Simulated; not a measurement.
# SiGe ([001] superlattice of 4 + 4 atomic layers, cell built by hand): band edges, effective masses and transport

Wanted: the gap, valleys, effective masses and constant-relaxation-time transport of SiGe ([001] superlattice of 4 + 4 atomic layers, cell built by hand).

Main program and level: unnamed code; DFT r2SCAN, scalar-relativistic, plane waves, PAW; PAW set soft_1.

The structure was built from a prototype and need not be the compound's stable phase.

### 1. Set-up

The structure is orthorhombic, space group Pmma (No. 51). Conventional cell: a = 3.920 Å, b = 3.920 Å, c = 11.080 Å, α = 90.00°, β = 90.00°, γ = 90.00°. Nearest to Si lie 2 Ge at 2.40 Å and 2 Si at 2.40 Å. Nearest to Si lie 4 Si at 2.40 Å. Nearest to Ge lie 2 Si at 2.40 Å and 2 Ge at 2.40 Å. Ge has 4 Ge at 2.40 Å nearest. Farther neighbours are not listed.

### 2. A first look on a coarse mesh

A cheap first run: it tells metal from semiconductor and sets the mesh and the occupations of what follows.

The input, input.yaml:

```yaml
crystal:
  lattice:
    - [3.92, 0.0, 0.0]
    - [0.0, 3.92, 0.0]
    - [0.0, 0.0, 11.08]
  atoms:
    - { symbol: Si, position: [0.75, 0.0, 0.8125] }
    - { symbol: Si, position: [0.75, 0.5, 0.9375] }
    - { symbol: Si, position: [0.25, 0.5, 0.0625] }
    - { symbol: Si, position: [0.25, 0.0, 0.1875] }
    - { symbol: Ge, position: [0.75, 0.0, 0.3125] }
    - { symbol: Ge, position: [0.75, 0.5, 0.4375] }
    - { symbol: Ge, position: [0.25, 0.5, 0.5625] }
    - { symbol: Ge, position: [0.25, 0.0, 0.6875] }
kpoints:
  mp_grid: { grid: [6, 6, 2] }
hamiltonian:
  xc: r2scan
  pseudopotentials: { kind: paw, paw: { folder: soft_1 } }
scf:
  occupations: { method: gaussian, width: 0.1 }
output:
  forces: true
  stress: true
  eigenvalues: true
```

Launch:

```
dft run input.yaml --threads 4 --pin off --max-ram 10240MiB --backend cpu --events-out ev --progress --plain --runs-dir out
```

Numbers of over 12 decimals in the logs are rounded to 6 here.

Output:

```text
Engine: dft, x86_64-unknown-linux-gnu
Pseudopotentials: kind: paw
Pseudopotential: Si, paw, valence charge 4, recommended cutoff 500 eV (meta_gga), soft_1/Si.paw
Pseudopotential: Ge, paw, valence charge 14, recommended cutoff 500 eV (meta_gga), soft_1/Ge.paw
Functional definition: r2SCAN
  parameter k0 = 0.174
  parameter k1 = 0.065
  parameter a1 = 4.9479
  exchange = r2scan_x(k0 = k0, k1 = k1, a1 = a1)
  correlation = r2scan_c
Crystal: 8 atoms, lattice volume = 170.260 Å³
Basis set: ecut = 500 eV, 4297 PW (Γ), exchange–correlation on 120×120×324 points (64 copies of the dense FFT grid, shifted against one another)
Bands: 44, of which v1, the nominal top of the filled ones, is band 36 counted from 1 (35 counted from 0)
Symmetry: 8 space group operations
Space group: Pmma (ITA 51), of the structure as read, at distance tolerance 5.5e-5 Å
k-points: 32 of 72
Non-local potential: Si, projectors of the file, l = 0: 2, l = 1: 2, l = 2: 1
Non-local potential: Ge, projectors of the file, l = 0: 2, l = 1: 2, l = 2: 3, l = 3: 1
PAW form: soft (Blöchl's): semilocal exchange-correlation on the pseudo side does not see the compensation charge
PAW frozen core: Si, regenerated for the run's functional (the file was generated under x = pbe(κ = 0.804, μ = 0.219515), c = pbe(β = 0.066725))
PAW frozen core: Ge, regenerated for the run's functional (the file was generated under x = pbe(κ = 0.804, μ = 0.219515), c = pbe(β = 0.066725))
PAW one-centre angular grid: Si, 302 points (default); XC on 160 Gauss nodes
PAW one-centre angular grid: Ge, 590 points (default); XC on 160 Gauss nodes
Initial density: superposition of atomic densities (chi_scale 0.1, normalization cell, long waves kept (reshape's long-wave potential 0.36 eV rms))
Initial wavefunctions: pseudopotential atomic-orbital guess
Functional: x = r2scan, c = r2scan; τ floored in thin density (d = 2e-4 eV/Å³)
SCF iter   1: F=—  HF=-19767.698992 eV  |F-HF|=—  |Δ(HF+E_count)|=         —  Δρ=4.25e-2  dr2=3.62e0  dr2_τ=3.54e-2  ethr=3.10e-3  ⟨swp⟩=7.6  Hψ=6146  notcnv=0
preconditioner: auto → Resta (q_TF=auto, 2.364 Å⁻¹)  ε∞=4.5  [insulator: Δε(μ)=0.491 eV  Ē_g=8.643 eV  σ=0.100 eV  W_gap=1.00  n_scr=48 (ndim 8)  ℏωp=16.1 eV  f_vac=0.000  D(μ)=0.00/eV (n_scr^D=0)  ε∞_Penn≈4.5]
SCF iter   2: F=—  HF=-19767.616321 eV  |F-HF|=—  |Δ(HF+E_count)|=   8.27e-2  Δρ=2.60e-2  dr2=1.02e0  dr2_τ=2.97e-3  ethr=3.10e-3  ⟨swp⟩=2.5  Hψ=1888  notcnv=0  defer=100
SCF iter   3: F=—  HF=-19767.728555 eV  |F-HF|=—  |Δ(HF+E_count)|=   1.12e-1  Δρ=5.30e-3  dr2=7.60e-2  dr2_τ=7.34e-4  ethr=1.42e-3  ⟨swp⟩=2.4  Hψ=1514  notcnv=0  defer=100
SCF iter   4: F=—  HF=-19767.729683 eV  |F-HF|=—  |Δ(HF+E_count)|=   1.13e-3  Δρ=1.36e-3  dr2=3.08e-3  dr2_τ=2.77e-5  ethr=1.06e-4  ⟨swp⟩=2.9  Hψ=2245  notcnv=0  defer=100
SCF iter   5: F=—  HF=-19767.730895 eV  |F-HF|=—  |Δ(HF+E_count)|=   1.21e-3  Δρ=6.37e-4  dr2=7.29e-4  dr2_τ=8.26e-6  ethr=4.28e-6  ⟨swp⟩=2.0  Hψ=2458  notcnv=0  defer=100
SCF iter   6: F=—  HF=-19767.730391 eV  |F-HF|=—  |Δ(HF+E_count)|=   5.05e-4  Δρ=1.09e-4  dr2=1.90e-5  dr2_τ=2.81e-7  ethr=1.01e-6  ⟨swp⟩=2.0  Hψ=2482  notcnv=0  defer=100
SCF iter   7: F=—  HF=-19767.730419 eV  |F-HF|=—  |Δ(HF+E_count)|=   2.85e-5  Δρ=2.42e-5  dr2=1.19e-6  dr2_τ=9.86e-9  ethr=2.63e-8  ⟨swp⟩=2.0  Hψ=1928  notcnv=0  defer=100
SCF iter   8: F=-19767.730419 eV  HF=-19767.730420 eV  |F-HF|=9.08e-8  |Δ(HF+E_count)|=   5.13e-7  Δρ=8.26e-6  dr2=6.57e-8  dr2_τ=7.43e-10  ethr=1.39e-10  ⟨swp⟩=13.7  Hψ=7243  notcnv=0
SCF 1 converged in 8 iterations: F = -19767.730419 eV  dr2 = 6.57e-8
  greatest PAW one-centre occupation: 0.998 electrons in one spin orbital (limit 2), on the Ge atom at site 6 (counted from 0), in its partial waves of l = 2
SCF converged after 8 iterations
Free energy (F): -19767.730419 eV
Harris-Foulkes:  -19767.730420 eV  (|F-HF|=9.08e-8)
Internal energy: -19767.730419 eV  (E = F + TS)
E sigma→0 (E₀):  -19767.730419 eV
Fermi energy:    7.718773 eV
--- Per-component energies (eV) ---
  E_band       = -652.559537
  E_kinetic    = 533.065357
  E_local      = -13621.182697  (includes V_loc(G=0)·N_el)
  E_nonlocal   = 962.518520
  E_hartree    = 6574.031923
  E_xc         = -474.373888
  E_vxc        = -476.576000  (∫ρ·V_xc dr)
  E_paw        = -10179.936978  (= ΣΔE_a)
  E_vpaw       = -1220.556854  (= ΣTr[D̂ρ^β])
  E_aug_tail   = 0.000039  (compensation charges beyond the density's cutoff)
  E_vtau       = 22.136835  (kinetic-family band-sum trace: ∫τ·v_τ [+ j·A + Jᵃ·Aᵃ] dr)
  E_ewald      = -3557.203921
  E_core_change = -4.648775  (= ΣΔE_core)
  E_smearing   = -0.000000  (= −TS)
  E_closure    = 0.000000  (closes the sum)
  Σ components = -19767.730419   (vs F -19767.730419, Δ=0.00e0)
--- Forces (eV/Å), atoms counted from 1 ---
  atom   1  Si     0.00000000     0.00000000     0.45840207
  atom   2  Si     0.00000000     0.00000000    -0.00441766
  atom   3  Si     0.00000000     0.00000000     0.00441766
  atom   4  Si     0.00000000     0.00000000    -0.45840207
  atom   5  Ge     0.00000000     0.00000000    -0.52657885
  atom   6  Ge     0.00000000     0.00000000    -0.00122327
  atom   7  Ge     0.00000000     0.00000000     0.00122327
  atom   8  Ge     0.00000000     0.00000000     0.52657885
  max |Σ_I F_I| component: 1.11e-16 eV/Å
--- Stress (GPa, compression-positive) ---
        0.471432       0.000000       0.000000
        0.000000       0.615229       0.000000
        0.000000       0.000000       0.335120
  P = ⅓ Tr σ = 0.4739 GPa (4.739 kbar)
--- Band table (eV; the first three rows and the last of 32) ---
  k-point 0: bands = [... 32 lower, 5.2625, 7.3534, 7.3538, 7.3582, 8.2241, 8.2885, 8.5959, 8.7040, ... 4 higher]
  k-point 1: bands = [... 32 lower, 6.3415, 6.3646, 6.5465, 6.5716, 8.0674, 8.1878, 9.1456, 9.1956, ... 4 higher]
  k-point 2: bands = [... 32 lower, 5.4067, 5.4563, 6.4115, 7.2033, 8.5056, 9.4292, 9.4532, 9.9121, ... 4 higher]
  k-point 31: bands = [... 32 lower, 3.7008, 3.7008, 3.7354, 3.7354, 9.3123, 9.3123, 9.4671, 9.4671, ... 4 higher]
```

Elapsed: 26 s, on 4 threads of Intel Xeon at 2.50GHz (Skylake/Cascade Lake), shared host; peak memory 0.95 GiB; 63 s of CPU time.

In the SCF lines HF is the Harris–Foulkes energy and dr2 the Hartree energy of the density residual, in eV; the loop may stop once dr2 is under the threshold and the program's other checks hold. Hψ counts applications of the Hamiltonian.

This step gave:

```
free energy                         : -19767.7304 eV
pressure                            : 0.4739 GPa
energy per atom                     : -2470.9663 eV
volume per atom                     : 21.28 Å³/atom
VBM k                               : 0, 0, 0
CBM k                               : 0, 0, -0.5
gap on the ground-state mesh        : 0.7092 eV
direct gap on the ground-state mesh : 0.8659 eV
```

Force by atom:

```tsv
atom	x (eV/Å)	y (eV/Å)	z (eV/Å)	size
Si1	0.000	0.000	0.458	0.458
Si2	0.000	0.000	-0.004	0.004
Si3	0.000	0.000	0.004	0.004
Si4	0.000	0.000	-0.458	0.458
Ge5	0.000	0.000	-0.527	0.527
Ge6	0.000	0.000	-0.001	0.001
Ge7	0.000	0.000	0.001	0.001
Ge8	0.000	0.000	0.527	0.527
```

The cell starts near rest (0.5 GPa), and the mesh shows a gap of 0.71 eV.

### 3. Relaxing the structure, k-mesh 6×6×2

Gaps and masses hang on the geometry, which is therefore relaxed at this level first.

input.yaml: that of step 2 with these lines changed.

```diff
@@ -20,3 +20,3 @@
 scf:
-  occupations: { method: gaussian, width: 0.1 }
+  occupations: { method: gaussian, width: 0.02 }
 output:
@@ -25 +25,6 @@
   eigenvalues: true
+relax:
+  adjacent_minimum: "off"
+  f_tol: 0.005
+  max_steps: 80
+  cell: { stress_tol: 0.05 }
```

Output:

```text
[...]
Crystal: 8 atoms, lattice volume = 170.260 Å³
Basis set: ecut = 500 eV, 4297 PW (Γ), exchange–correlation on 120×120×324 points (64 copies of the dense FFT grid, shifted against one another)
Bands: 44, of which v1, the nominal top of the filled ones, is band 36 counted from 1 (35 counted from 0)
Symmetry: 8 space group operations
[...]
k-points: 32 of 72
[...]
SCF iter   1: F=—  HF=-19767.698946 eV  |F-HF|=—  |Δ(HF+E_count)|=         —  Δρ=4.24e-2  dr2=3.62e0  dr2_τ=3.54e-2  ethr=3.10e-3  ⟨swp⟩=8.0  Hψ=6101  notcnv=0
[...]
SCF iter   8: F=-19767.730419 eV  HF=-19767.730420 eV  |F-HF|=7.68e-8  |Δ(HF+E_count)|=   5.23e-7  Δρ=8.01e-6  dr2=5.84e-8  dr2_τ=6.84e-10  ethr=1.39e-10  ⟨swp⟩=13.9  Hψ=7147  notcnv=0
SCF 1 converged in 8 iterations: F = -19767.730419 eV  dr2 = 5.84e-8
[...]
relax step   1: F+E_penalty+E_count = -19767.73041945 eV  Δ(F+E_penalty+E_count) = +0.000e0 eV  max|allowed force component| = 5.266e-1 eV/Å  Δτ_max = 0.0000 Å  P = +0.474 GPa  Ω = 170.260 Å³  (8 SCF iters, dr2 threshold 1.00e-7 eV, accepted)
Crystal: 8 atoms, lattice volume = 171.089 Å³
Basis set: ecut = 500 eV, 4353 PW (Γ), exchange–correlation on 120×120×324 points (64 copies of the dense FFT grid, shifted against one another)
[...]
iter 1 solved again at ethr=6.73e-5 eV; its pass at ethr=3.10e-3 eV (dr2=4.84e-2 eV) is discarded
[...]
SCF iter   7: F=-19767.798809 eV  HF=-19767.798809 eV  |F-HF|=1.02e-7  |Δ(HF+E_count)|=   9.70e-7  Δρ=1.03e-5  dr2=1.85e-7  dr2_τ=2.02e-9  ethr=1.11e-9  ⟨swp⟩=7.0  Hψ=6288  notcnv=0
SCF 2 converged in 7 iterations: F = -19767.798809 eV  dr2 = 1.85e-7
relax step   2: F+E_penalty+E_count = -19767.79880882 eV  Δ(F+E_penalty+E_count) = -6.839e-2 eV  max|allowed force component| = 1.386e-1 eV/Å  Δτ_max = 0.1017 Å  P = +0.020 GPa  Ω = 171.089 Å³  energy of the carried Pulay correction = -1.124e-4 eV  (7 SCF iters, dr2 threshold 8.00e-7 eV, accepted)
Crystal: 8 atoms, lattice volume = 171.070 Å³
Basis set: ecut = 500 eV, 4361 PW (Γ), exchange–correlation on 120×120×324 points (64 copies of the dense FFT grid, shifted against one another)
[...]
SCF iter   6: F=-19767.806325 eV  HF=-19767.806325 eV  |F-HF|=2.69e-8  |Δ(HF+E_count)|=   1.45e-7  Δρ=6.03e-6  dr2=6.90e-8  dr2_τ=7.65e-10  ethr=1.11e-9  ⟨swp⟩=5.0  Hψ=5160  notcnv=0
SCF 3 converged in 6 iterations: F = -19767.806325 eV  dr2 = 6.90e-8
relax step   3: F+E_penalty+E_count = -19767.80632468 eV  Δ(F+E_penalty+E_count) = -7.516e-3 eV  max|allowed force component| = 1.848e-2 eV/Å  Δτ_max = 0.0238 Å  P = +0.004 GPa  Ω = 171.070 Å³  energy of the carried Pulay correction = -1.098e-4 eV  (6 SCF iters, dr2 threshold 8.00e-7 eV, accepted)
[...]
relax step   4: F+E_penalty+E_count = -19767.80634712 eV  Δ(F+E_penalty+E_count) = -2.245e-5 eV  max|allowed force component| = 4.815e-3 eV/Å  Δτ_max = 0.0013 Å  P = +0.001 GPa  Ω = 171.076 Å³  energy of the carried Pulay correction = -1.107e-4 eV  (4 SCF iters, dr2 threshold 2.13e-8 eV, accepted)
[...]
SCF iter   1: F=—  HF=-19767.806417 eV  |F-HF|=—  |Δ(HF+E_count)|=         —  Δρ=4.72e-6  dr2=2.17e-8  dr2_τ=3.89e-9  ethr=1.03e-6  ⟨swp⟩=3.0  Hψ=9457  notcnv=0
eigensolver tolerance schedule: the retry pair's looser diagonalisation over-reported the residual by 34241.63 of it (diagonalisation noise at an unbounded share of the residual, at the tolerance the schedule requests for it); recorded, not acted on — ethr = c·dr2/N_el stays at c = 1.0e-1
[...]
SCF iter   2: F=—  HF=-19767.806443 eV  |F-HF|=—  |Δ(HF+E_count)|=   2.63e-5  Δρ=3.18e-6  dr2=1.11e-8  dr2_τ=4.56e-10  ethr=3.02e-11  ⟨swp⟩=3.7  Hψ=3749  notcnv=0
[...]
SCF iter   6: F=-19767.806443 eV  HF=-19767.806443 eV  |F-HF|=7.28e-12  |Δ(HF+E_count)|=  7.28e-12  Δρ=1.32e-7  dr2=2.50e-11  dr2_τ=2.69e-13  ethr=1.00e-12  ⟨swp⟩=4.3  Hψ=4414  notcnv=0
SCF 5 converged in 6 iterations: F = -19767.806443 eV  dr2 = 2.50e-11
relax step   5: F+E_penalty+E_count = -19767.80644292 eV  Δ(F+E_penalty+E_count) = -9.580e-5 eV  max|allowed force component| = 4.819e-3 eV/Å  Δτ_max = 0.0000 Å  P = +0.001 GPa  Ω = 171.076 Å³  stress off target by 2.60e-2 GPa  SCF on the basis re-selected at this cell (its energy is not comparable with the rows above)  (6 SCF iters)
basis re-selected at this cell: Δ(F+E_penalty+E_count) = -9.580e-5 eV, ΔP = +0.000 GPa vs the last step (what re-selecting the basis moved, of the pressure what is left beyond the Pulay correction that the steps carried, after the strain that the cell walked since its last selection, with what the two solves' SCF thresholds leave and, on support functions, any second-order correction that the steps lacked; it is no m [...]
SCF converged after 6 iterations
Free energy (F): -19767.806443 eV
[...]
Internal energy: -19767.806443 eV  (E = F + TS)
E sigma→0 (E₀):  -19767.806443 eV
Fermi energy:    7.601056 eV
[...]
--- Forces (eV/Å), atoms counted from 1 ---
  atom   1  Si     0.00000000     0.00000000    -0.00107748
  atom   2  Si     0.00000000     0.00000000    -0.00130207
  atom   3  Si     0.00000000     0.00000000     0.00130207
  atom   4  Si     0.00000000     0.00000000     0.00107748
  atom   5  Ge     0.00000000     0.00000000    -0.00422439
  atom   6  Ge     0.00000000     0.00000000     0.00481895
  atom   7  Ge     0.00000000     0.00000000    -0.00481895
  atom   8  Ge     0.00000000     0.00000000     0.00422439
  max |Σ_I F_I| component: 0.00e0 eV/Å
--- Stress (GPa, compression-positive) ---
        0.026036       0.000000       0.000000
        0.000000      -0.019045       0.000000
        0.000000       0.000000      -0.004153
  P = ⅓ Tr σ = 0.0009 GPa (0.009 kbar)
--- Band table (eV; the first three rows and the last of 32) ---
  k-point 0: bands = [... 32 lower, 5.2846, 7.2691, 7.3004, 7.3262, 7.9628, 8.0859, 8.5799, 8.8061, ... 4 higher]
  k-point 1: bands = [... 32 lower, 6.2287, 6.2566, 6.5446, 6.6024, 7.8759, 8.0251, 9.0476, 9.1628, ... 4 higher]
  k-point 2: bands = [... 32 lower, 5.3737, 5.5212, 6.3447, 7.1488, 8.3698, 9.2552, 9.3626, 9.8196, ... 4 higher]
  k-point 31: bands = [... 32 lower, 3.7395, 3.7395, 3.7497, 3.7497, 9.2059, 9.2059, 9.3642, 9.3642, ... 4 higher]
--- Relaxed structure (4 steps of the walk, 4 accepted, 1 SCFs on fresh bases) ---
  F+E_penalty+E_count = -19767.80644292 eV   max|allowed force component| = 4.819e-3 eV/Å   (the final SCF, on the basis selected at the relaxed cell)
  cell:  # Å, volume = 171.0760 Å³
    - [3.928777, 0.0, 0.0]
    - [0.0, 3.927907, 0.0]
    - [0.0, 0.0, 11.085889]
  atoms:
    - { symbol: Si, position: [0.750000, 0, 0.819220] }
    - { symbol: Si, position: [0.750000, 0.5, 0.939542] }
    - { symbol: Si, position: [0.25, 0.5, 0.060458] }
    - { symbol: Si, position: [0.25, 0, 0.180780] }
    - { symbol: Ge, position: [0.750000, 0, 0.305454] }
    - { symbol: Ge, position: [0.750000, 0.5, 0.435355] }
    - { symbol: Ge, position: [0.25, 0.5, 0.564645] }
    - { symbol: Ge, position: [0.25, 0, 0.694546] }
```

Wall time 2.3 min (4 threads); peak memory 1 GiB.

Step by step:

```tsv
step	energy less that of the first step (eV)	largest force component (eV/Å)	pressure (GPa)	volume (Å³)
1	0.0000	0.5266	0.47	170.26
2	-0.0684	0.1386	0.02	171.09
3	-0.0759	0.0185	0.00	171.07
4	-0.0759	0.0048	0.00	171.08
5*	-0.0760	0.0048	0.00	171.08
```

Relaxation steps marked * repeat the geometry before them on a plane-wave basis chosen anew for their cell, so energy and pressure can jump there.

The run keeps the 8 symmetry operations that it works with, so distortions that break them were not tested.

```tsv
conventional cell, symmetrised	before	after	change
a (Å)	3.920	3.929	+0.2 %
b (Å)	3.920	3.928	+0.2 %
c (Å)	11.080	11.086	+0.1 %
volume (Å³/atom)	21.28	21.38	+0.5 %
```

The atoms that moved most (Å, as changes of fractional coordinates times the final cell):

```tsv
atom	dx	dy	dz	length
Ge8	0.000	0.000	0.078	0.078
Ge5	0.000	0.000	-0.078	0.078
Si1	0.000	0.000	0.074	0.074
Si4	0.000	0.000	-0.074	0.074
Ge7	0.000	0.000	0.024	0.024
Ge6	0.000	0.000	-0.024	0.024
Si3	0.000	0.000	-0.023	0.023
Si2	0.000	0.000	0.023	0.023
```

This step gave:

* free energy: -19767.8064 eV
* pressure: 9.46e-4 GPa
* energy per atom: -2470.9758 eV
* volume per atom: 21.38 Å³/atom
* gap on the ground-state mesh: 0.5498 eV
* direct gap on the ground-state mesh: 0.6366 eV

The relaxation ends with a largest force component of 0.0048 eV/Å and a pressure of 0.00 GPa.

### 4. Relaxing the structure, k-mesh 8×8×4

This relaxation starts from the cell in which the run before ended, with a plane-wave basis chosen for that cell.

input.yaml, the sections that differ from step 3:

```yaml
crystal:
  lattice:
    - [3.9287772658, 0.0, 0.0]
    - [0.0, 3.9279073937, 0.0]
    - [0.0, 0.0, 11.0858887344]
  atoms:
    - { symbol: Si, position: [0.75, 0.0, 0.8192195115] }
    - { symbol: Si, position: [0.75, 0.5, 0.9395424662] }
    - { symbol: Si, position: [0.25, 0.5, 0.0604575338] }
    - { symbol: Si, position: [0.25, 0.0, 0.1807804885] }
    - { symbol: Ge, position: [0.75, 0.0, 0.3054540397] }
    - { symbol: Ge, position: [0.75, 0.5, 0.4353545556] }
    - { symbol: Ge, position: [0.25, 0.5, 0.5646454444] }
    - { symbol: Ge, position: [0.25, 0.0, 0.6945459603] }
kpoints:
  mp_grid: { grid: [8, 8, 4] }
output:
  forces: true
  stress: true
  eigenvalues: true
  write_density: true
  write_potential: true
  elf: true
  volumetric_format: npy
# hamiltonian, scf, relax: as in step 3
```

Output:

```text
[...]
Crystal: 8 atoms, lattice volume = 171.076 Å³
Basis set: ecut = 500 eV, 4361 PW (Γ), exchange–correlation on 120×120×324 points (64 copies of the dense FFT grid, shifted against one another)
Bands: 44, of which v1, the nominal top of the filled ones, is band 36 counted from 1 (35 counted from 0)
Symmetry: 8 space group operations
[...]
k-points: 75 of 256
[...]
atoms:
    - { symbol: Si, position: [0.750000, 0.0, 0.819197] }
    - { symbol: Si, position: [0.750000, 0.500000, 0.939549] }
    - { symbol: Si, position: [0.250000, 0.500000, 0.060451] }
    - { symbol: Si, position: [0.250000, 0.0, 0.180803] }
    - { symbol: Ge, position: [0.750000, 0.0, 0.305437] }
    - { symbol: Ge, position: [0.750000, 0.500000, 0.435388] }
    - { symbol: Ge, position: [0.250000, 0.500000, 0.564612] }
    - { symbol: Ge, position: [0.250000, 0.0, 0.694563] }
[key lines of the parts left out:]
SCF converged after 5 iterations
Free energy (F): -19767.839012 eV
Fermi energy:    7.611067 eV
P = ⅓ Tr σ = 0.0001 GPa (0.001 kbar)
```

Elapsed: 3.3 min, on 4 threads; peak memory 1.2 GiB.

The steps of the relaxation:

```tsv
step	energy less that of the first step (eV)	largest force component (eV/Å)	pressure (GPa)	volume (Å³)
1	0.0000	0.0054	0.00	171.08
2	-0.0001	0.0041	0.00	171.08
3	-0.0002	0.0012	0.00	171.08
4*	-0.0002	0.0012	0.00	171.08
```

Relaxation steps marked * repeat the geometry before them on a plane-wave basis chosen anew for their cell, so energy and pressure can jump there.

The run keeps the 8 symmetry operations that it works with, so distortions that break them were not tested.

```tsv
conventional cell, symmetrised	before	after	change
a (Å)	3.929	3.927	-0.1 %
b (Å)	3.928	3.924	-0.1 %
c (Å)	11.086	11.103	+0.2 %
volume (Å³/atom)	21.38	21.39	+0.0 %
```

Numbers from this step:

- free energy: -19767.8390 eV
- pressure: 1.10e-4 GPa
- energy per atom: -2470.9799 eV
- volume per atom: 21.39 Å³/atom
- gap on the ground-state mesh: 0.5562 eV
- direct gap on the ground-state mesh: 0.6430 eV

Between step 3 and this run (k-mesh 8×8×4) the value for the gap on the ground-state mesh moves from 0.550 eV to 0.556 eV.

(Continued in part 2 of 3.)

[Launcher and loader lines and one remark on files are left out of these logs.]

[Logs are printed without paths, hosts, clocks, repeated set-up lines and the standing remarks that a program may print on its own settings, such as how far it seeks lower states.]

[Hosts, paths, dates, database ids (printed as entryN), source tags and the programs' standing remarks are cut or masked in the printed files.]
